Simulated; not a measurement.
## CdH2 (model cell, started as CdI2 type): phonon inputs changed

Wanted: the effect of changed and faulty phonon settings on CdH2 (model cell, started as CdI2 type).

Calculated with an electronic-structure code; DFT PBEsol, scalar-relativistic, plane waves, PAW.

The structure was built from a prototype and need not be the compound's stable phase.

## (1) The structure

The structure is trigonal, space group P-3m1 (No. 164). The conventional cell has a = 3.103 Å, b = 3.103 Å, c = 4.416 Å, α = 90.00°, β = 90.00°, γ = 120.00°. Nearest to Cd lie 6 H at 2.07 Å. Nearest to H lie 3 Cd at 2.07 Å. Farther neighbours are not listed.

As a file:

```cif
data_structure
_symmetry_space_group_name_H-M 'P 1'
_symmetry_Int_Tables_number 1
_cell_length_a 3.1034
_cell_length_b 3.1034
_cell_length_c 4.4155
_cell_angle_alpha 90.000
_cell_angle_beta 90.000
_cell_angle_gamma 120.000
_cell_volume 36.83
loop_
_atom_site_label
_atom_site_type_symbol
_atom_site_fract_x
_atom_site_fract_y
_atom_site_fract_z
_atom_site_occupancy
Cd1 Cd 0.00000 0.00000 0.00000 1
H2 H 0.33333 0.66667 0.23319 1
H3 H 0.66667 0.33333 0.76681 1
```

## (2) Linear response at the zone centre

The cell comes from relaxations at this level that are not shown. The zone centre comes first: it holds the modes that light can see, as far as symmetry allows. The response to a homogeneous field gives the Born charges and the dielectric tensor, and its change with displacement the Raman tensors.

File input.yaml:

```yaml
crystal:
  lattice:
    - [3.1034231172, 0.0, 0.0]
    - [-1.5517115586, 2.6876432582, 0.0]
    - [0.0, 0.0, 4.4155095098]
  atoms:
    - { symbol: Cd, position: [0.0, 0.0, 0.0] }
    - { symbol: H, position: [0.3333333333, 0.6666666667, 0.2331933751] }
    - { symbol: H, position: [0.6666666667, 0.3333333333, 0.7668066249] }
kpoints:
  mp_grid: { grid: [9, 9, 6] }
hamiltonian:
  xc: pbesol
scf:
  occupations: { method: fixed }
output:
  eigenvalues: true
phonons:
  method: dfpt
  dielectric: true
  rigid_motions: translations
  raman: true
```

Launch:

```bash
$ dft run input.yaml --threads 4 --pin off --max-ram 7168MiB --backend cpu --events-out ev --progress --plain --runs-dir out
```

Numbers of over 12 decimals in the logs are rounded to 6 here.

Output:

```text
Engine: dft, x86_64-unknown-linux-gnu
Pseudopotentials: kind: paw
Pseudopotential: Cd, paw, valence charge 20, recommended cutoff 420 eV (normal), Cd.paw
Pseudopotential: H, paw, valence charge 1, recommended cutoff 420 eV (normal), H.paw
Functional definition: PBEsol
  exchange = pbesol_x
  correlation = pbesol_c
Crystal: 3 atoms, lattice volume = 36.829 Å³
Basis set: ecut = 420 eV, 699 PW (Γ), exchange–correlation on 48×48×60 points (8 copies of the dense FFT grid, shifted against one another)
Bands: 15, of which v1, the nominal top of the filled ones, is band 11 counted from 1 (10 counted from 0)
Symmetry: 12 space group operations
k-points: 140 of 486 (irreducible under 2 space group operations, time reversal used)
Non-local potential: Cd, projectors of the file, l = 0: 3, l = 1: 2, l = 2: 2, l = 3: 1
Non-local potential: H, projectors of the file, l = 0: 2, l = 1: 1
PAW form: soft (Blöchl's): semilocal exchange-correlation on the pseudo side does not see the compensation charge
PAW frozen core: Cd, regenerated for the run's functional, and the local potential with it (the file was generated under x = pbe(κ = 0.804, μ = 0.219515), c = pbe(β = 0.066725))
PAW one-centre angular grid: Cd, 590 points (default); XC on 64 Gauss nodes
PAW one-centre angular grid: H, 110 points (default); XC on 64 Gauss nodes
Initial density: superposition of atomic densities (neutral atoms: chi_scale 0, normalization atom), corrected by the library's trained network
Initial wavefunctions: pseudopotential atomic-orbital guess
Functional: x = pbesol(κ = 0.804, μ = 0.123457), c = pbesol(β = 0.046)
SCF iter   1: F=—  HF=-8214.195422 eV  |F-HF|=—  |Δ(HF+E_count)|=         —  Δρ=9.91e-3  dr2=2.52e-2  ethr=1.77e-3  ⟨swp⟩=4.4  Hψ=8677  notcnv=0  defer=267
preconditioner: auto → none  [insulator: Δε(μ)=0.978 eV  Ē_g=13.582 eV  n_scr=8 (ndim 8)  ℏωp=22.9 eV  f_vac=0.135  ε∞_Penn≈3.8]
SCF iter   2: F=—  HF=-8214.187867 eV  |F-HF|=—  |Δ(HF+E_count)|=   7.56e-3  Δρ=2.82e-3  dr2=1.94e-3  ethr=1.15e-4  ⟨swp⟩=3.0  Hψ=4483  notcnv=0  defer=277
SCF iter   3: F=—  HF=-8214.187351 eV  |F-HF|=—  |Δ(HF+E_count)|=   5.16e-4  Δρ=9.46e-4  dr2=3.09e-4  ethr=8.83e-6  ⟨swp⟩=2.1  Hψ=3254  notcnv=0  defer=277
SCF iter   4: F=—  HF=-8214.187254 eV  |F-HF|=—  |Δ(HF+E_count)|=   9.67e-5  Δρ=1.98e-4  dr2=4.44e-6  ethr=1.40e-6  ⟨swp⟩=2.0  Hψ=3328  notcnv=0  defer=277
SCF iter   5: F=—  HF=-8214.187259 eV  |F-HF|=—  |Δ(HF+E_count)|=   4.66e-6  Δρ=2.10e-5  dr2=9.56e-8  ethr=2.02e-8  ⟨swp⟩=2.0  Hψ=3640  notcnv=0  defer=1
SCF iter   6: F=—  HF=-8214.187252 eV  |F-HF|=—  |Δ(HF+E_count)|=   7.49e-6  Δρ=3.36e-6  dr2=3.44e-9  ethr=4.34e-10  ⟨swp⟩=2.0  Hψ=2385  notcnv=0
SCF iter   7: F=-8214.187252 eV  HF=-8214.187252 eV  |F-HF|=1.82e-11  |Δ(HF+E_count)|=   4.59e-9  Δρ=2.13e-7  dr2=9.24e-12  ethr=1.00e-12  ⟨swp⟩=6.0  Hψ=11730  notcnv=0
SCF 1 converged in 7 iterations: F = -8214.187252 eV  dr2 = 9.24e-12
  greatest PAW one-centre occupation: 1.000 electrons in one spin orbital (limit 2), on the Cd atom at site 0 (counted from 0), in its partial waves of l = 0
NSCF: frozen V_eff on 4 k-points
DFPT response loops at Γ: preconditioner auto → Resta (q_TF=auto, 2.504 Å⁻¹)  ε∞=7.5 (no band partly filled); β = 1.00, the filter's whole step (`scf.mixing.beta` (0.50) is not read by the response loops at its default; to damp them type it under 1.00, their step now; it binds the ground state too); Broyden in place of MSR1
── the response to a field inside a basis, on 14×14×10 k-points: an SCF that follows is theirs, and a resumed run solves both again ──
Bands: 12, of which v1, the nominal top of the filled ones, is band 11 counted from 1 (10 counted from 0)
k-points: 525 of 1960 (irreducible under 4 space group operations)
Initial density: handed on by an earlier stage of this run
Initial wavefunctions: pseudopotential atomic-orbital guess (no wavefunctions were taken with the density)
Eigensolver: Dense (525 Hₖ)
SCF iter   1: F=—  HF=-8214.186642 eV  |F-HF|=—  |Δ(HF+E_count)|=         —  Δρ=3.80e-4  dr2=8.74e-6  ethr=1.00e-1
preconditioner: auto → none  [insulator: Δε(μ)=1.161 eV  Ē_g=10.602 eV  n_scr=8 (ndim 8)  ℏωp=22.9 eV  f_vac=0.133  ε∞_Penn≈5.7]
SCF iter   2: F=—  HF=-8214.186646 eV  |F-HF|=—  |Δ(HF+E_count)|=   3.95e-6  Δρ=1.76e-4  dr2=2.45e-6  ethr=3.97e-8
SCF iter   3: F=—  HF=-8214.186648 eV  |F-HF|=—  |Δ(HF+E_count)|=   2.15e-6  Δρ=6.41e-5  dr2=7.76e-7  ethr=1.11e-8
SCF iter   4: F=—  HF=-8214.186648 eV  |F-HF|=—  |Δ(HF+E_count)|=   1.49e-7  Δρ=7.09e-6  dr2=5.07e-9  ethr=3.53e-9
SCF iter   5: F=-8214.186648 eV  HF=-8214.186648 eV  |F-HF|=9.82e-11  |Δ(HF+E_count)|=   6.85e-9  Δρ=9.49e-7  dr2=9.97e-11  ethr=2.31e-11
SCF 1 converged in 5 iterations: F = -8214.186648 eV  dr2 = 9.97e-11
DFPT response loops at Γ: preconditioner auto → Resta (q_TF=auto, 2.504 Å⁻¹)  ε∞=7.2 (no band partly filled); β = 1.00, the filter's whole step (`scf.mixing.beta` (0.50) is not read by the response loops at its default; to damp them type it under 1.00, their step now; it binds the ground state too); Broyden in place of MSR1
DFPT response loops at Γ: mixed as the last ones told, above
WARN: field response: ε∞ stands inside a basis, on 14×14×10 points; the force constants stand on the 9×9×6 k-mesh, whose period is 12.71 times the interband length at k = (0.2222, 0.3333, -0.1667), direct gap 2.795 eV, under 14: take them and everything formed from them as unconverged, and compare with a denser kpoints.mp_grid
SCF converged after 7 iterations
Free energy (F): -8214.187252 eV
Harris-Foulkes:  -8214.187252 eV  (|F-HF|=1.82e-11)
Internal energy: -8214.187252 eV  (E = F + TS)
E sigma→0 (E₀):  -8214.187252 eV
Fermi energy:    6.801969 eV
--- Per-component energies (eV) ---
  E_band       = -525.042614
  E_kinetic    = 529.667757
  E_local      = -4052.410973  (includes V_loc(G=0)·N_el)
  E_nonlocal   = 39.336371
  E_hartree    = 1870.770253
  E_xc         = -192.228870
  E_vxc        = -242.899804  (∫ρ·V_xc dr)
  E_paw        = -4014.524566  (= ΣΔE_a)
  E_vpaw       = -540.274283  (= ΣTr[D̂ρ^β])
  E_aug_tail   = -0.002127  (compensation charges beyond the density's cutoff)
  E_ewald      = -2395.137056
  E_core_change = 0.341960  (= ΣΔE_core)
  E_smearing   = -0.000000  (= −TS)
  E_closure    = 0.000000  (closes the sum)
  Σ components = -8214.187252   (vs F -8214.187252, Δ=0.00e0)
--- Band table (eV; the first three rows and the last of 140) ---
  k-point 0: bands = [... 7 lower, -0.7878, -0.7878, -0.7516, 4.4128, 11.4966, 16.8249, 18.2767, 21.2738]
  k-point 1: bands = [... 7 lower, -0.7898, -0.7898, -0.6284, 3.8932, 12.2318, 16.8842, 18.2557, 21.4339]
  k-point 2: bands = [... 7 lower, -0.7938, -0.7938, -0.2986, 2.9176, 13.7404, 16.5828, 18.8548, 21.7991]
  k-point 139: bands = [... 7 lower, -1.0340, -0.6799, 2.4157, 5.7294, 10.6886, 11.1384, 13.6166, 15.0741]
--- Phonons (Γ-DFPT): 4 representative perturbations + reference, on 140 of 486 k-points (Σ response iterations 16) ---
  k mesh reduced under 2 symmetry operations, with k and −k counted as one. Each operation leaves every solved perturbation unchanged. A smaller set is not considered because the run solves the response to a homogeneous field
  ASR residual: 3.765e-5 → 0.000e0 eV/Å²; symmetrization residual: 1.423e-6 eV/Å²
  ASR residual per site (eV/Å²): 3.76e-5 2.78e-5 2.78e-5
  Γ frequencies (cm⁻¹): 0.00 0.00 0.00 345.42 345.42 758.24 840.33 840.33 980.35
  ε∞ (high-frequency dielectric tensor):
        9.541089     0.000000     0.000000
        0.000000     9.541089     0.000000
        0.000000     0.000000     3.959248
  ε⁰ (static dielectric tensor: ions relaxed, cell fixed):
       51.075325    -0.000000    -0.000000
       -0.000000    51.075325     0.000000
       -0.000000     0.000000     4.972288
  ε⁰ − ε∞ (ionic part):
       41.534236    -0.000000    -0.000000
       -0.000000    41.534236     0.000000
       -0.000000     0.000000     1.013040
  softest optical mode at Γ: 345.42 cm⁻¹; the repairs (sum rule, projections) moved no ω² at Γ by more than (3.31 cm⁻¹)²
  Born effective charges Z* (e; rows j = field, columns β = displacement):
    site 0:
         2.71032   -0.00000   -0.00000
         0.00000    2.71032    0.00000
         0.00000   -0.00000    0.92916
    site 1:
        -1.35516    0.00000    0.00000
        -0.00000   -1.35516   -0.00000
        -0.00000    0.00000   -0.46458
    site 2:
        -1.35516    0.00000    0.00000
        -0.00000   -1.35516    0.00000
        -0.00000    0.00000   -0.46458
  Z* charge neutrality: 3.171e-3 e pre-enforcement
  solved inside a basis spanned on kpoints, on 14×14×10 k-points: ε∞ is read to err by 4.3e-2, Z* by 2.5e-2 e (field_mesh: kpoints solves on kpoints); Z* is corrected for what the basis lacks
  Raman tensors (in the event stream and the table raman_tensors.tsv): an entry may err by 2.9e-1 Å², one of the second-order susceptibility by 1.9e-20 pm/V (basis, points and sum rule); their sum over the sites missed zero by 8.882e-16 Å² ahead of its enforcement
  optical modes at Γ without the LO–TO term, one row a degenerate level:
      ω (cm⁻¹)  modes    IR ((D/Å)²/amu)  static Raman (Å⁴/amu)  depolarisation
        345.42      2           171.1447                 0.0000               —
        758.24      1            10.0571                 0.0000               —
        840.33      2             0.0000              2147.0691           0.750
        980.35      1             0.0000               722.7644           0.664
  optical modes at Γ + LO–TO along q̂ = [1.0000, 0.0000, 0.0000]:
      ω (cm⁻¹)  modes    IR ((D/Å)²/amu)  static Raman (Å⁴/amu)  depolarisation
        345.42      1            85.5724                 0.0000               —
        758.24      1            10.0571                 0.0000               —
        799.20      1            85.5724                 0.0000               —
        840.33      2             0.0000              2147.0691           0.750
        980.35      1             0.0000               722.7644           0.664
  optical modes at Γ + LO–TO along q̂ = [0.0000, 1.0000, 0.0000]:
      ω (cm⁻¹)  modes    IR ((D/Å)²/amu)  static Raman (Å⁴/amu)  depolarisation
        345.42      1            85.5724                 0.0000               —
        758.24      1            10.0571                 0.0000               —
        799.20      1            85.5724                 0.0000               —
        840.33      2             0.0000              2147.0691           0.750
        980.35      1             0.0000               722.7644           0.664
  optical modes at Γ + LO–TO along q̂ = [0.0000, 0.0000, 1.0000]:
      ω (cm⁻¹)  modes    IR ((D/Å)²/amu)  static Raman (Å⁴/amu)  depolarisation
        345.42      2           171.1447                 0.0000               —
        840.33      2             0.0000              2147.0691           0.750
        849.72      1            10.0571                 0.0000               —
        980.35      1             0.0000               722.7644           0.664
```

The job ended after 2.6 min (4 threads of Intel Xeon 6975P-C (Granite Rapids), shared host; peak memory 2.4 GiB; 9.6 min of CPU time).

Numbers from this step:

```
gap on the k-mesh                                       : 1.070 eV
volume per atom                                         : 12.28 Å³
sum-rule residual before enforcement                    : 3.76e-5 eV/Å²
miss of the charge sum rule                             : 0.003171 e
estimated error of the dielectric tensor                : 0.04299
estimated error of the Born charges                     : 0.02498 e
point group                                             : -3m
highest optical mode at the zone centre (no LO-TO term) : 980.4 cm⁻¹
lowest optical zone-centre mode                         : 345.4 cm⁻¹
mean high-frequency dielectric constant                 : 7.680
largest Born charge (third of the trace)                : 2.117 e
mean static dielectric constant                         : 35.71
top of the zone-centre spectrum with the field          : 980.4 cm⁻¹
```

Without the LO-TO term. Patterns of degenerate modes are one choice out of their space. Modes at Γ, with each element's share of the kinetic energy:

```tsv
mode	frequency (cm⁻¹)	symmetry	Cd %	H %
1	0.0	acoustic	98	2
2	0.0	acoustic	98	2
3	0.0	acoustic	98	2
4	345.4	Eu	2	98
5	345.4	Eu	2	98
6	758.2	A2u	2	98
7	840.3	Eg	0	100
8	840.3	Eg	0	100
9	980.4	A1g	0	100
```

Displacements in mode 4 (345.4 cm⁻¹), the largest set to 1:
```
Cd1 -0.02  0.00  0.00
H2   1.00  0.00  0.00
H3   1.00  0.00  0.00
```

Displacements in mode 8 (840.3 cm⁻¹), the largest set to 1:
```
Cd1  0.00  0.00  0.00
H2   1.00  0.00  0.00
H3  -1.00  0.00  0.00
```

Before it was imposed, the acoustic sum rule was missed by 3.8e-5 eV/Å² and the charge sum rule by 0.0032 e. Small misses are needed for a sound result but don't prove that mesh and cutoff are converged. The lowest optical mode is real, 345 cm⁻¹.

The log warns of the k mesh: “the force constants stand on the 9×9×6 k-mesh, whose period is 12.71 times the interband length at k = (0.2222, 0.3333, -0.1667), direct gap 2.795 eV, under 14: take them and everything formed from them as unconverged”.

## (3) Phonons on a q mesh

Stability and thermal properties need the whole zone. Linear response on a 3×3×2 q mesh gives force constants as far as a supercell of that size would, and the tensors from the zone-centre run are typed in so that the long-range dipole term is interpolated apart.

input.yaml, the sections that differ from step 2:

```yaml
phonons:
  method: dfpt
  qmesh: [3, 3, 2]
  temperatures: { t_max: 1000, t_step: 50 }
  qpath:
    path:
      - [[0.0, 0.0, 0.0], [0.5, 0.0, 0.0], [0.33333333, 0.33333333, 0.0], [0.0, 0.0, 0.0], [0.0, 0.0, 0.5], [0.5, 0.0, 0.5], [0.33333333, 0.33333333, 0.5], [0.0, 0.0, 0.5]]
      - [[0.5, 0.0, 0.5], [0.5, 0.0, 0.0]]
      - [[0.33333333, 0.33333333, 0.5], [0.33333333, 0.33333333, 0.0]]
    npoints: 10
  non_analytic_term:
    high_frequency_dielectric_tensor: [[9.5411, 0.0, 0.0], [0.0, 9.5411, 0.0], [0.0, 0.0, 3.9592]]
    born_effective_charges:
      - { species: Cd, tensor: [[2.7103, 0.0, 0.0], [0.0, 2.7103, 0.0], [0.0, 0.0, 0.9292]] }
      - { species: H, tensor: [[-1.3552, 0.0, 0.0], [0.0, -1.3552, 0.0], [0.0, 0.0, -0.4646]] }
      - { species: H, tensor: [[-1.3552, 0.0, 0.0], [0.0, -1.3552, 0.0], [0.0, 0.0, -0.4646]] }
    source: "zone-centre run at this cell"
# crystal, kpoints, hamiltonian, scf, output: as in step 2
```

Output:

```text
Warning: phonons: the dynamical matrix that this run interpolates holds no multipole term above the dipole-dipole one, and a site of this crystal is no centre of inversion, so its interpolated transverse optical and acoustic branches and sound speeds can stay off near Gamma, and the density of states and the thermodynamics with them. What a run solves at a wave vector of phonons.qpoints, Gamma apart, where the deck admits one, is free of this, and under fd what a larger phonons.supercell samples
[...]
Crystal: 3 atoms, lattice volume = 36.829 Å³
Basis set: ecut = 420 eV, 699 PW (Γ), exchange–correlation on 48×48×60 points (8 copies of the dense FFT grid, shifted against one another)
Bands: 15, of which v1, the nominal top of the filled ones, is band 11 counted from 1 (10 counted from 0)
Symmetry: 12 space group operations
k-points: 62 of 486
[...]
SCF iter   1: F=—  HF=-8214.195428 eV  |F-HF|=—  |Δ(HF+E_count)|=         —  Δρ=9.91e-3  dr2=2.52e-2  ethr=1.77e-3  ⟨swp⟩=4.5  Hψ=3856  notcnv=0  defer=114
[...]
SCF iter   7: F=-8214.187252 eV  HF=-8214.187252 eV  |F-HF|=2.18e-11  |Δ(HF+E_count)|=   4.63e-9  Δρ=2.12e-7  dr2=9.28e-12  ethr=1.00e-12  ⟨swp⟩=6.0  Hψ=5208  notcnv=0
SCF 1 converged in 7 iterations: F = -8214.187252 eV  dr2 = 9.28e-12
[...]
NSCF: frozen V_eff on 62 k-points
[...]
DFPT response loops at q = (0, 0, 0) (fractional): preconditioner auto → Resta (q_TF=auto, 2.504 Å⁻¹)  ε∞=7.5 (no band partly filled); β = 1.00, the filter's whole step (`scf.mixing.beta` (0.50) is not read by the response loops at its default; to damp them type it under 1.00, their step now; it binds the ground state too); Broyden in place of MSR1
[...]
SCF converged after 7 iterations
Free energy (F): -8214.187252 eV
[...]
Internal energy: -8214.187252 eV  (E = F + TS)
E sigma→0 (E₀):  -8214.187252 eV
Fermi energy:    6.801969 eV
[...]
--- Band table (eV; the first three rows and the last of 62) ---
  k-point 0: bands = [... 7 lower, -0.7878, -0.7878, -0.7516, 4.4128, 11.4966, 16.8249, 18.2767, 21.2738]
  k-point 1: bands = [... 7 lower, -0.7898, -0.7898, -0.6284, 3.8932, 12.2318, 16.8842, 18.2557, 21.4339]
  k-point 2: bands = [... 7 lower, -0.7938, -0.7938, -0.2986, 2.9176, 13.7404, 16.5828, 18.8548, 21.7991]
  k-point 61: bands = [... 7 lower, -1.1662, -0.7984, 5.5335, 5.5335, 8.7202, 11.5849, 11.7289, 11.7289]
--- Phonons (Γ-DFPT): 4 representative perturbations + reference (Σ response iterations 16) ---
  ASR residual: 4.072e-5 → 0.000e0 eV/Å²; symmetrization residual: 6.382e-7 eV/Å²
  ASR residual per site (eV/Å²): 4.07e-5 2.82e-5 2.82e-5
  Γ frequencies (cm⁻¹): 0.00 0.00 0.00 345.42 345.42 758.24 840.33 840.33 980.35
--- Phonons (arbitrary-q DFPT): 6 irreducible q on the 3×3×2 mesh ---
  q = [0.0000, 0.0000, 0.0000] (star 1, of the zone-centre solve; hermiticity 3.05e-7, symmetrization 4.78e-12): -0.00 0.00 0.00 345.42 345.42 758.24 840.33 840.33 980.35
  q = [0.0000, 0.0000, -0.5000] (star 1, 4 solved perturbations in 404 linear systems a pass and spin channel, the states on 140 of 486 k-point pairs; hermiticity 3.00e-7, symmetrization 3.29e-12): 19.59 19.59 34.60 405.90 405.90 836.08 836.08 862.91 975.18
  q = [0.0000, 0.3333, 0.0000] (star 6, 6 solved perturbations on 270 of 486 k-point pairs; hermiticity 1.44e-7, symmetrization 1.35e-12): 23.64 36.57 130.43 229.99 650.48 813.51 882.01 942.59 962.65
[...]
sum rule: each row above includes the acoustic sum rule's correction from the zone centre's row sums; it moved no ω² by more than (2.76 cm⁻¹)²
  mesh force constants: q→R imaginary residual 1.50e-16; ASR residual 4.072e-5 → 0.000e0 eV/Å²; symmetrization residual 2.665e-15 eV/Å²
  interpolated dispersion: 94 rows × 9 modes
  density of states and harmonic sums: on the 24×24×14 q-mesh, interpolated from the force constants of a 3×3×2 supercell (with the dipole–dipole term of supplied tensors)
  largest difference from the sums on the solved wave vectors: F 1.83e-2 eV, S 1.91e-5 and C_V 1.20e-5 eV/K
  zero-point energy: 0.294315 eV/cell   skipped modes (ω ≤ 0): 293, of them read as no rigid motion or as one in doubt: 290 (4.034e-1 modes/cell left out, lowest -40.29 cm⁻¹)   left out of the sums: 4.49e-2 of the cell's modes: C_V's classical limit lies that fraction below 3 k_B per atom; for a crystal, a wire or a layer, F and S can be off by more, and a phonons.interpolated_qmesh denser along its periods is the remedy for the sampling
```

Run time: 39 s. Hardware: 4 threads; peak memory 0.71 GiB.

This step gave:

| Property | Result |
| --- | --- |
| sum-rule residual before enforcement | 4.07e-5 eV/Å² |
| lowest frequency on the path | -40.29 cm⁻¹ |
| highest frequency on the path or at a solved wavevector | 998.5 cm⁻¹ |
| lowest mode on the q mesh (acoustic modes at Γ apart) | -40.29 cm⁻¹ |

Frequencies (cm⁻¹) solved at each irreducible wavevector; negative means imaginary. Frequencies by wavevector, by row:

```tsv
q in reciprocal lattice units	star	mode 1	mode 2	mode 3	mode 4	mode 5	mode 6	mode 7	mode 8	mode 9
0 0 0	1	0	0	0	345.4	345.4	758.2	840.3	840.3	980.4
0 0 -0.5	1	19.6	19.6	34.6	405.9	405.9	836.1	836.1	862.9	975.2
0 0.3333 0	6	23.6	36.6	130.4	230	650.5	813.5	882	942.6	962.6
0 0.3333 -0.5	6	37.3	42.5	128.6	293	623.3	799.2	869.2	947.9	964
0.3333 0.3333 0	2	-40.3	110.3	110.3	560.5	560.5	777.3	932.7	932.7	998.5
0.3333 0.3333 -0.5	2	-35	108.2	108.2	479.2	479.2	775.9	948.4	948.4	989.7
```

Symmetry leaves 6 wavevectors to solve. The lowest mode among them, the acoustic zeros apart, lies at q = (0.333, 0.333, 0) and is imaginary, 40.3i cm⁻¹, so the energy falls along it.

[end of part 1 of 2]

[Logs are printed without paths, hosts, clocks, repeated set-up lines and the standing remarks that a program may print on its own settings, such as how far it seeks lower states.]

[Hosts, paths, dates, database ids (printed as entryN), source tags and the programs' standing remarks are cut or masked in the printed files.]
